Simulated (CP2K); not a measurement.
Norbornadiene has these distinct C atoms: C1 (bonded to 2 C and 2 H), C2 (bonded to 3 C and H) and C3 (bonded to 2 C and H).

```xyz
15

C    -0.1972    0.1034    1.2757
C    -0.6312    0.9533    0.0411
C     0.7661    1.1921   -0.5692
C     1.4800    0.0756   -0.3676
C     0.5661   -0.9199    0.3782
C    -0.5897   -1.2855   -0.5773
C    -1.3030   -0.1686   -0.7784
H    -1.0456   -0.3417    1.8121
H     0.4615    0.6489    1.9642
H    -1.2368    1.8467    0.2218
H     1.0617    2.0904   -1.1057
H     2.4905   -0.1451   -0.7029
H     1.0679   -1.7580    0.8713
H    -0.7306   -2.2636   -1.0306
H    -2.1598   -0.0279   -1.4327
```

Their partial C K spectra (CP2K XAS_TDP, all-electron GAPW, PBEh(45%), aug-cc-pVDZ, TDA, GW2X-corrected core level, no relativity) are given in random order, each times the number of alike atoms.

Gaussian full width 0.5 eV, oscillator strength per eV, alike atoms added, rows of zeros left out:

| E (eV) | curve 1 | curve 2 | curve 3 |
| --- | --- | --- | --- |
| 286.00 | 0.000 | 0.003 | 0.000 |
| 286.25 | 0.000 | 0.057 | 0.000 |
| 286.50 | 0.000 | 0.268 | 0.000 |
| 286.75 | 0.000 | 0.321 | 0.000 |
| 287.00 | 0.000 | 0.097 | 0.000 |
| 287.25 | 0.000 | 0.008 | 0.000 |
| 288.00 | 0.000 | 0.000 | 0.001 |
| 288.25 | 0.000 | 0.000 | 0.013 |
| 288.50 | 0.000 | 0.000 | 0.039 |
| 288.75 | 0.001 | 0.000 | 0.030 |
| 289.00 | 0.001 | 0.001 | 0.006 |
| 289.25 | 0.001 | 0.010 | 0.001 |
| 289.50 | 0.002 | 0.048 | 0.004 |
| 289.75 | 0.016 | 0.082 | 0.013 |
| 290.00 | 0.041 | 0.080 | 0.014 |
| 290.25 | 0.027 | 0.045 | 0.027 |
| 290.50 | 0.007 | 0.035 | 0.036 |
| 290.75 | 0.013 | 0.030 | 0.015 |
| 291.00 | 0.024 | 0.018 | 0.006 |
| 291.25 | 0.017 | 0.028 | 0.006 |
| 291.50 | 0.028 | 0.034 | 0.010 |
| 291.75 | 0.062 | 0.028 | 0.026 |
| 292.00 | 0.092 | 0.063 | 0.025 |
| 292.25 | 0.107 | 0.116 | 0.014 |
| 292.50 | 0.122 | 0.105 | 0.036 |
| 292.75 | 0.158 | 0.081 | 0.061 |
| 293.00 | 0.129 | 0.064 | 0.048 |
| 293.25 | 0.044 | 0.069 | 0.038 |
| 293.50 | 0.032 | 0.046 | 0.036 |
| 293.75 | 0.044 | 0.021 | 0.014 |
| 294.00 | 0.044 | 0.016 | 0.004 |
| 294.25 | 0.023 | 0.008 | 0.001 |

Which curve belongs to which atom?

Curve 1: C2 (bonded to 3 C and H), leading line at 290.05 eV (f = 0.011 an atom), ionisation energy 291.82 eV, term value 1.77 eV. Curve 2: C3 (bonded to 2 C and H), leading line at 286.66 eV (f = 0.047 an atom), ionisation energy 291.37 eV, term value 4.71 eV. Curve 3: C1 (bonded to 2 C and 2 H), leading line at 288.58 eV (f = 0.023 an atom), ionisation energy 291.56 eV, term value 2.98 eV. The leading line of an atom is its first one with 35 % of the strongest within 2.5 eV of its lowest line over the strength cut. A line lies at the core ionisation energy, which rises as an atom loses charge to its neighbours or to a π system, less the term value, which is large for a low π* or σ* orbital with weight on that atom.

Cost of the run (CP2K, core-level spectrum, PBEh(45%), all-electron, C7H8, 15 atoms, basis aug-cc-pVDZ): 74 s of wall time on 4 threads of Intel Xeon Platinum 8259CL at 2.50GHz (Skylake/Cascade Lake), shared host.

[Banner, clock and machine lines of the logs are left out without a mark of their own.]

[Logs are printed without paths, hosts, clocks, repeated set-up lines and the standing remarks that a program may print on its own settings, such as how far it seeks lower states.]

[Hosts, paths, dates, database ids (printed as entryN), source tags and the programs' standing remarks are cut or masked in the printed files.]
